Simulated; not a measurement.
# Simulated STM of 1T-PbO2, 2 layers, AB

Wanted: filled- and empty-state images of 1T-PbO2, 2 layers, AB.

Method: plane-wave DFT, r2SCAN-D4, built-in PAW, in the first sound run; inputs show where later runs differ.

Most raw output is cut from this account.

### 1. Starting point

The cell holds 6 atoms: 4 O and 2 Pb. Cell: a = 2.874 Å, b = 2.874 Å, c = 45.622 Å, α = 90.0°, β = 90.0°, γ = 120.0°. Vacuum lies along c.

### 2. Relaxation

The starting cell is a guess, so the in-plane lattice and the atoms are relaxed first, with the slab cut off from its images along the normal.

input.yaml reads:

```yaml
crystal:
  lattice:
    - [2.874242, 0.0, 0.0]
    - [-1.437121, 2.4891665886, 0.0]
    - [0.0, 0.0, 45.6222714697]
  atoms:
    - { symbol: O, position: [0.6666666667, 0.3333333333, 0.4197511299] }
    - { symbol: Pb, position: [0.0, 0.0, 0.4439842037] }
    - { symbol: O, position: [0.3333333333, 0.6666666667, 0.4682172774] }
    - { symbol: O, position: [0.0, 0.0, 0.5317827226] }
    - { symbol: Pb, position: [0.3333333333, 0.6666666667, 0.5560157963] }
    - { symbol: O, position: [0.6666666667, 0.3333333333, 0.5802488701] }
  periodic: [true, true, false]
kpoints:
  mp_grid: { grid: [11, 11, 1] }
hamiltonian:
  xc: r2scan
  dispersion: d4
scf:
  occupations: { method: fermi_dirac, width: 0.05 }
  convergence: { dr2_threshold: 1.0e-09 }
relax:
  f_tol: 0.015
  max_steps: 90
  cell: {}
output:
  write_potential: true
  write_density: true
  volumetric_format: npy
```

Launch:

```console
> dft run input.yaml --threads 2 --pin off --max-ram 3072MiB --backend cpu --events-out ev --progress --plain --runs-dir out
```

The job ended after 9.8 min (2 threads of Arm Neoverse N1, shared host; peak memory 1.7 GiB; 19 min of CPU time).

Step by step:

| step | energy less that of the first step (eV) | largest force component (eV/Å) | volume (Å³) |
| --- | --- | --- | --- |
| 1 | 0.0000 | 4.4573 | 326.40 |
| 2 | -4.1964 | 1.0293 | 358.97 |
| 3 | -5.8318 | 0.4305 | 393.09 |
| 4 | -6.5219 | 0.1535 | 427.86 |
| 5 | -6.6353 | 0.0957 | 441.26 |
| 6 | -6.6584 | 0.0810 | 444.23 |
| 7 | -6.6709 | 0.0446 | 446.25 |
| 8 | -6.6766 | 0.0356 | 448.48 |
| 9 | -6.6770 | 0.0021 | 448.72 |
| 10* | -6.7480 | 0.0044 | 448.72 |
| 11 | -6.7539 | 0.0136 | 454.65 |
| 12 | -6.7541 | 0.0019 | 454.85 |
| 13* | -6.7545 | 0.0019 | 454.85 |

Relaxation steps marked * repeat the geometry before them on a plane-wave basis chosen anew for their cell, so energy and pressure can jump there.

The run keeps the 12 symmetry operations that it works with, so distortions that break them were not tested.

| cell as run | before | after | change |
| --- | --- | --- | --- |
| a (Å) | 2.874 | 3.393 | +18.0 % |
| b (Å) | 2.874 | 3.393 | +18.0 % |

The atoms that moved most (Å, along periodic axes as changes of fractional coordinates times the final cell, across vacuum about the mean position):

| atom | dx | dy | dz | length |
| --- | --- | --- | --- | --- |
| O6 | 0.000 | 0.000 | -0.597 | 0.597 |
| O1 | 0.000 | 0.000 | 0.597 | 0.597 |
| Pb5 | 0.000 | 0.000 | -0.520 | 0.520 |
| Pb2 | 0.000 | 0.000 | 0.520 | 0.520 |
| O3 | 0.000 | 0.000 | 0.419 | 0.419 |
| O4 | 0.000 | 0.000 | -0.419 | 0.419 |

The relaxed structure:

```xyz
6
Lattice="3.3930 0.0000 0.0000 -1.6965 2.9384 0.0000 0.0000 0.0000 45.6223" Properties=species:S:1:pos:R:3
O     1.6965    0.9795   19.7472
Pb    0.0000    0.0000   20.7755
O     0.0000    1.9589   21.7800
O     0.0000    0.0000   23.8423
Pb    0.0000    1.9589   24.8467
O     1.6965    0.9795   25.8751
```

The lattice constant a goes from 2.874 to 3.393 Å.

### 3. Band densities for the images

This step: plane-wave DFT, r2SCAN-D4, built-in PAW; Tersoff-Hamann images.

In the Tersoff-Hamann model the current follows the density of the states between the Fermi level and the bias, at the tip's place. That density is a faint tail, so the mesh is dense, empty bands are added and converged tightly, and narrow windows give the spectrum.

The cell differs from the one that the last finished run ended in (c 45.622 → 23.128 Å).

input.yaml reads:

```yaml
crystal:
  lattice:
    - [3.3929622657, 0.0, 0.0]
    - [-1.6964811329, 2.9383915162, 0.0]
    - [0.0, 0.0, 23.1279677535]
  atoms:
    - { symbol: O, position: [0.6666666667, 0.3333333333, 0.3675204017] }
    - { symbol: Pb, position: [0.0, 0.0, 0.4119847352] }
    - { symbol: O, position: [0.3333333333, 0.6666666667, 0.4554148733] }
    - { symbol: O, position: [0.0, 0.0, 0.5445851267] }
    - { symbol: Pb, position: [0.3333333333, 0.6666666667, 0.5880152648] }
    - { symbol: O, position: [0.6666666667, 0.3333333333, 0.6324795983] }
kpoints:
  mp_grid: { grid: [24, 24, 1] }
hamiltonian:
  xc: r2scan
  dispersion: d4
scf:
  occupations: { method: fermi_dirac, width: 0.05 }
  convergence: { dr2_threshold: 1.0e-09 }
  n_extra_bands: 13
efield:
  axis: 3
  dipole_correction: true
  ramp_position: 0.97
  ramp_width: 0.06
output:
  band_densities:
    - { e_range: [-1.0, 0] }
    - { e_range: [-1.5, 0] }
    - { e_range: [-2.5, 0] }
    - { e_range: [0, 1.0] }
    - { e_range: [0, 1.5] }
    - { e_range: [0, 2.5] }
    - { e_range: [-3.0, -2.8] }
    - { e_range: [-2.8, -2.6] }
    - { e_range: [-2.6, -2.4] }
    - { e_range: [-2.4, -2.2] }
    - { e_range: [-2.2, -2.0] }
    - { e_range: [-2.0, -1.8] }
    - { e_range: [-1.8, -1.6] }
    - { e_range: [-1.6, -1.4] }
    - { e_range: [-1.4, -1.2] }
    - { e_range: [-1.2, -1.0] }
    - { e_range: [-1.0, -0.8] }
    - { e_range: [-0.8, -0.6] }
    - { e_range: [-0.6, -0.4] }
    - { e_range: [-0.4, -0.2] }
    - { e_range: [-0.2, 0.0] }
    - { e_range: [0.0, 0.2] }
    - { e_range: [0.2, 0.4] }
    - { e_range: [0.4, 0.6] }
    - { e_range: [0.6, 0.8] }
    - { e_range: [0.8, 1.0] }
    - { e_range: [1.0, 1.2] }
    - { e_range: [1.2, 1.4] }
    - { e_range: [1.4, 1.6] }
    - { e_range: [1.6, 1.8] }
    - { e_range: [1.8, 2.0] }
    - { e_range: [2.0, 2.2] }
    - { e_range: [2.2, 2.4] }
    - { e_range: [2.4, 2.6] }
    - { e_range: [2.6, 2.8] }
    - { e_range: [2.8, 3.0] }
  band_residual_tolerance: 0.0001
  dos: { projected: true, e_range: [-5, 4] }
  write_potential: true
  write_density: true
  volumetric_format: npy
```

The job ended after 3.2 min (2 threads; peak memory 1.3 GiB; 6.3 min of CPU time).

This step gave:

| Property | Result |
| --- | --- |
| dipole along the normal | 1.70e-5 e·Å |
| decay constant at -1 V | 1.665 Å⁻¹ |
| decay constant at -1.5 V | 1.653 Å⁻¹ |
| decay constant at -2.5 V | 1.657 Å⁻¹ |
| decay constant at +1 V | 1.341 Å⁻¹ |
| decay constant at +1.5 V | 1.330 Å⁻¹ |
| decay constant at +2.5 V | 1.276 Å⁻¹ |

Tip height over the top atom over a1 and a2. Constant current at the density 1.980e-05 e/Å^3, sample bias +1.5 V.

Ten even steps from '0' (2.42 Å) to '9' (2.59 Å):
```
0001123344555554433211000
0011123344444444332111000
0111223334444433322111000
1112223333333333222111111
2222233333333333222222222
3333333333333333333333333
3333333333333333333333333
4443333333333334444444444
5444333333333444555555555
5544333333334455666666666
5544333333344556677777766
6544333333445667788888776
6544333334456678888888876
5543333334556788999998876
5443333344567889999998876
5433223345667899999998766
4332223345678899999988765
3322223345678899999887654
3211123345678899998876543
2111123345678899988765433
1111123345678888887654332
0000123345677888776543321
0000123345667777665433210
0000123345666666654332100
0000123345556655543321000
```
Columns: a1 from 0 to 0.96; rows upwards: a2 from 0 to 0.96.

Tip height over the top atom over a1 and a2. Constant current at the density 6.752e-05 e/Å^3, sample bias +2.5 V.

Values in Å, 12 rows by 16 columns, each cell a mean:
```
2.40 2.41 2.43 2.45 2.47 2.49 2.50 2.51 2.51 2.50 2.49 2.47 2.44 2.42 2.41 2.40
2.42 2.43 2.45 2.46 2.48 2.49 2.49 2.50 2.49 2.48 2.47 2.45 2.44 2.43 2.42 2.42
2.46 2.46 2.47 2.48 2.48 2.49 2.49 2.49 2.48 2.48 2.47 2.46 2.46 2.46 2.45 2.45
2.49 2.49 2.49 2.49 2.49 2.49 2.49 2.49 2.49 2.49 2.49 2.49 2.49 2.49 2.49 2.49
2.51 2.50 2.50 2.49 2.49 2.49 2.49 2.50 2.50 2.51 2.52 2.53 2.53 2.53 2.53 2.52
2.52 2.51 2.50 2.49 2.48 2.49 2.50 2.51 2.52 2.54 2.55 2.56 2.56 2.56 2.55 2.54
2.52 2.50 2.48 2.48 2.48 2.49 2.51 2.53 2.55 2.56 2.58 2.58 2.58 2.57 2.56 2.54
2.50 2.48 2.47 2.47 2.47 2.49 2.52 2.54 2.56 2.58 2.59 2.59 2.58 2.57 2.55 2.53
2.47 2.45 2.45 2.45 2.47 2.50 2.52 2.55 2.57 2.58 2.59 2.58 2.57 2.55 2.52 2.50
2.44 2.43 2.43 2.44 2.47 2.50 2.53 2.55 2.57 2.58 2.57 2.56 2.54 2.52 2.49 2.46
2.41 2.41 2.42 2.44 2.47 2.50 2.52 2.54 2.55 2.55 2.55 2.53 2.51 2.48 2.45 2.43
2.39 2.40 2.42 2.44 2.47 2.50 2.51 2.53 2.53 2.53 2.52 2.50 2.47 2.44 2.42 2.40
```
Columns: a1 from 0 to 0.96; rows upwards: a2 from 0 to 0.96.

Tip height over the top atom over a1 and a2. Constant current at the density 3.695e-07 e/Å^3, sample bias -1 V.

Values in Å, 12 rows by 16 columns, each cell a mean:
```
3.89 3.90 3.91 3.93 3.96 3.97 3.99 3.99 3.99 3.98 3.97 3.95 3.93 3.91 3.89 3.88
3.91 3.92 3.92 3.93 3.94 3.94 3.94 3.95 3.94 3.94 3.93 3.93 3.92 3.92 3.91 3.91
3.95 3.94 3.93 3.92 3.92 3.91 3.91 3.91 3.92 3.93 3.94 3.95 3.95 3.96 3.96 3.96
3.99 3.97 3.94 3.92 3.90 3.90 3.90 3.91 3.93 3.95 3.97 3.99 4.01 4.01 4.01 4.00
4.01 3.98 3.95 3.92 3.90 3.90 3.91 3.94 3.97 4.00 4.03 4.05 4.06 4.06 4.05 4.04
4.02 3.99 3.95 3.92 3.91 3.92 3.95 3.99 4.02 4.06 4.08 4.09 4.10 4.09 4.08 4.06
4.02 3.98 3.94 3.93 3.93 3.95 3.99 4.03 4.07 4.10 4.11 4.12 4.12 4.11 4.09 4.06
4.00 3.96 3.93 3.93 3.95 3.99 4.02 4.07 4.10 4.12 4.13 4.14 4.13 4.11 4.08 4.04
3.96 3.94 3.92 3.94 3.97 4.01 4.05 4.09 4.11 4.13 4.13 4.13 4.11 4.08 4.05 4.01
3.93 3.91 3.91 3.94 3.98 4.02 4.05 4.09 4.10 4.11 4.11 4.10 4.08 4.05 4.00 3.97
3.89 3.89 3.91 3.94 3.98 4.02 4.05 4.07 4.08 4.08 4.07 4.06 4.03 3.99 3.95 3.92
3.88 3.89 3.91 3.94 3.97 4.00 4.02 4.04 4.04 4.04 4.02 4.00 3.97 3.94 3.91 3.89
```
Columns: a1 from 0 to 0.96; rows upwards: a2 from 0 to 0.96.

Tip height over the top atom over a1 and a2. Constant current at the density 1.727e-04 e/Å^3, sample bias -2.5 V.

Ten even steps from '_' (2.26 Å) to '@' (2.71 Å):
```
______..::::----====++++++++++====----::::..______
____......::::------========------::::......______
..........::::::::----------::::::::..............
::::........::::::::::::::::::::........::::::::::
::::::::..........................::::::::::----::
----::::::....____________....::::::--------==----
==----::::..______________..::::----==============
====--::::..____________..::::--====++++++++++++++
++==----::..__________..::----==++++************++
++++==--::..________..::--==++++****##########****
**++==--::..______..::--==++****####%%%%%%%%####**
**++==--::..____..::--==++****##%%%%%%%%%%%%%%##**
**++==--::......::--==++**####%%%%@@@@@@@@%%%%####
**++--::::....::::--++****##%%%%@@@@@@@@@@%%%%##**
++==--::::..::::--==++**##%%%%@@@@@@@@@@@@%%%%##**
++==--::....::--==++**##%%%%@@@@@@@@@@@@@@%%%%##**
==--::::..::::--==++**##%%@@@@@@@@@@@@@@@@%%##**++
==--::....::--==++**##%%%%@@@@@@@@@@@@@@%%%%##**++
--::......::--==++**##%%%%@@@@@@@@@@@@%%%%##**++==
::::....::::--==++**##%%%%@@@@@@@@@@%%%%##**++==--
::......::::--==++**##%%%%%%%%%%%%%%%%##**++==--::
..____..::--====++**####%%%%%%%%%%####**++====--::
______..::----==++****############****++==----::..
______..::::--==++++******##******++++==--::::..__
______..::::--====++++********++++====--::::..____
```
Columns: a1 from 0 to 0.96; rows upwards: a2 from 0 to 0.96.

Density over a1 and a2. Constant height 4 Å over the top atom, sample bias -2.5 V.

Values in units of 1e-6 e/Å³, 12 rows by 16 columns, each cell a mean:
```
0.9 0.9 1.0 1.0 1.0 1.1 1.1 1.1 1.1 1.1 1.1 1.0 1.0 1.0 0.9 0.9
1.0 1.0 1.0 1.0 1.0 1.0 1.0 1.0 1.0 1.0 1.0 1.0 1.0 1.0 1.0 1.0
1.0 1.0 1.0 1.0 0.9 0.9 0.9 0.9 0.9 1.0 1.0 1.0 1.0 1.1 1.1 1.1
1.1 1.1 1.0 1.0 0.9 0.9 0.9 0.9 1.0 1.0 1.1 1.1 1.2 1.2 1.2 1.2
1.2 1.1 1.0 0.9 0.9 0.9 0.9 1.0 1.1 1.2 1.2 1.3 1.3 1.3 1.3 1.3
1.2 1.1 1.0 1.0 0.9 1.0 1.0 1.1 1.2 1.3 1.4 1.5 1.5 1.5 1.4 1.3
1.2 1.1 1.0 1.0 1.0 1.0 1.1 1.2 1.3 1.5 1.5 1.6 1.6 1.5 1.4 1.3
1.1 1.1 1.0 1.0 1.0 1.1 1.2 1.3 1.5 1.6 1.6 1.6 1.6 1.5 1.4 1.3
1.1 1.0 1.0 1.0 1.1 1.2 1.3 1.4 1.5 1.6 1.6 1.6 1.5 1.4 1.3 1.2
1.0 1.0 1.0 1.0 1.1 1.2 1.3 1.4 1.5 1.5 1.5 1.5 1.4 1.3 1.2 1.1
0.9 0.9 1.0 1.0 1.1 1.2 1.3 1.4 1.4 1.4 1.4 1.3 1.2 1.1 1.1 1.0
0.9 0.9 1.0 1.0 1.1 1.2 1.2 1.2 1.3 1.2 1.2 1.2 1.1 1.0 1.0 0.9
```
Columns: a1 from 0 to 0.96; rows upwards: a2 from 0 to 0.96.

The local density of states 4 A over the top atom by energy, zero at the Fermi level of the run, which the smearing sets inside the gap; values in e/(Å³ eV):

| energy (eV) | mean over the cell | over O (atom 6) | over Pb (atom 5) |
| --- | --- | --- | --- |
| -2.90 | 7.4e-8 | 8.6e-8 | 7.5e-8 |
| -2.70 | 8.6e-8 | 1.0e-7 | 8.4e-8 |
| -2.50 | 1.3e-7 | 1.7e-7 | 1.1e-7 |
| -2.30 | 2.2e-7 | 2.7e-7 | 1.8e-7 |
| -2.10 | 1.0e-7 | 1.1e-7 | 1.0e-7 |
| -1.90 | 3.9e-7 | 4.4e-7 | 3.7e-7 |
| -1.70 | 6.8e-7 | 8.6e-7 | 5.7e-7 |
| -1.50 | 1.6e-7 | 1.8e-7 | 1.3e-7 |
| -1.30 | 4.7e-7 | 7.3e-7 | 3.4e-7 |
| -1.10 | 1.8e-6 | 2.5e-6 | 1.4e-6 |
| -0.90 | 1.1e-6 | 1.7e-6 | 8.3e-7 |
| -0.70 | 7.1e-7 | 1.3e-6 | 4.9e-7 |
| -0.50 | 0 | 0 | 0 |
| -0.30 | 0 | 0 | 0 |
| -0.10 | 0 | 0 | 0 |
| 0.10 | 0 | 0 | 0 |
| 0.30 | 0 | 0 | 0 |
| 0.50 | 3.0e-7 | 3.2e-7 | 3.0e-7 |
| 0.70 | 4.7e-7 | 4.9e-7 | 4.7e-7 |
| 0.90 | 4.2e-7 | 4.4e-7 | 4.1e-7 |
| 1.10 | 2.0e-7 | 2.1e-7 | 1.9e-7 |
| 1.30 | 5.3e-7 | 5.6e-7 | 5.2e-7 |
| 1.50 | 1.6e-7 | 1.7e-7 | 1.6e-7 |
| 1.70 | 1.5e-6 | 1.5e-6 | 1.5e-6 |
| 1.90 | 8.8e-7 | 9.2e-7 | 8.8e-7 |
| 2.10 | 1.7e-6 | 1.8e-6 | 1.7e-6 |
| 2.30 | 9.4e-7 | 1.1e-6 | 9.1e-7 |
| 2.50 | 8.4e-7 | 9.8e-7 | 8.1e-7 |
| 2.70 | 6.8e-7 | 8.8e-7 | 6.1e-7 |
| 2.90 | 4.8e-7 | 6.6e-7 | 2.9e-7 |

States from 0 to 1 eV. Table of planar mean of the window's density by height over the top atom:

| height over the top atom (Å) | planar mean of the window's density (e/Å³) |
| --- | --- |
| 1.50 | 1.5e-4 |
| 1.75 | 8.4e-5 |
| 2.00 | 4.5e-5 |
| 2.25 | 2.4e-5 |
| 2.50 | 1.3e-5 |
| 2.75 | 6.6e-6 |
| 3.00 | 3.4e-6 |
| 3.25 | 1.8e-6 |
| 3.50 | 9.1e-7 |
| 3.75 | 4.7e-7 |
| 4.00 | 2.4e-7 |
| 4.25 | 1.2e-7 |
| 4.50 | 6.2e-8 |
| 4.75 | 3.2e-8 |
| 5.00 | 1.6e-8 |
| 5.25 | 8.2e-9 |
| 5.50 | 4.2e-9 |
| 5.75 | 2.1e-9 |
| 6.00 | 1.1e-9 |
| 6.25 | 5.6e-10 |
| 6.50 | 2.8e-10 |
| 6.75 | 1.5e-10 |

Projected DOS per atom over height of the atomic layer and energy from the Fermi level. Layers: O Pb O O Pb O from below.

Ten even steps from '0' (0.00 states/eV) to '9' (2.88 states/eV), each cell a mean:
```
000000
121121
121121
000000
000000
000000
000000
000000
000000
000000
000000
506605
907709
302203
201102
303303
202202
202202
314413
212212
112211
000000
```
Columns: height of the atomic layer (Å) from 8.5 to 14.6 (not evenly spaced); rows upwards: energy from the Fermi level (eV) from -4.97 to 3.92.

Band density in the ca plane at fractional y = 0.000, with atoms of Pb and O within 0.2 Å of it.

Values in units of 1e-1 Å⁻³, 5 rows by 16 columns, each cell a mean:
```
0.0 0.0 0.0 0.0 0.0 0.0 0.0 0.0 0.3 0.1 0.2 3.8 1.6 0.0 0.0 0.0
0.0 0.0 0.0 0.0 0.0 0.0 0.0 0.1 0.0 0.1 0.1 0.2 0.1 0.1 0.1 0.0
0.0 0.0 0.0 0.0 0.0 0.0 0.1 0.2 0.1 0.2 0.1 0.0 0.0 0.1 0.1 0.0
0.0 0.0 0.0 0.0 0.0 0.0 0.0 0.1 0.1 0.1 0.1 0.5 0.2 0.1 0.1 0.0
0.0 0.0 0.0 0.0 0.0 0.0 0.0 0.0 0.4 0.1 0.3 6.5 2.7 0.0 0.0 0.0
```
Columns run along c (16.0 Å, from fractional 0.04 to 0.74 of the cell), rows up along a (3.4 Å). Atoms in or near the plane, at fractional coordinates: Pb at (0.41, 0.00), O at (0.54, 0.00).

(Continued in part 2 of 2.)

[Logs are printed without paths, hosts, clocks, repeated set-up lines and the standing remarks that a program may print on its own settings, such as how far it seeks lower states.]

[Hosts, paths, dates, database ids (printed as entryN), source tags and the programs' standing remarks are cut or masked in the printed files.]
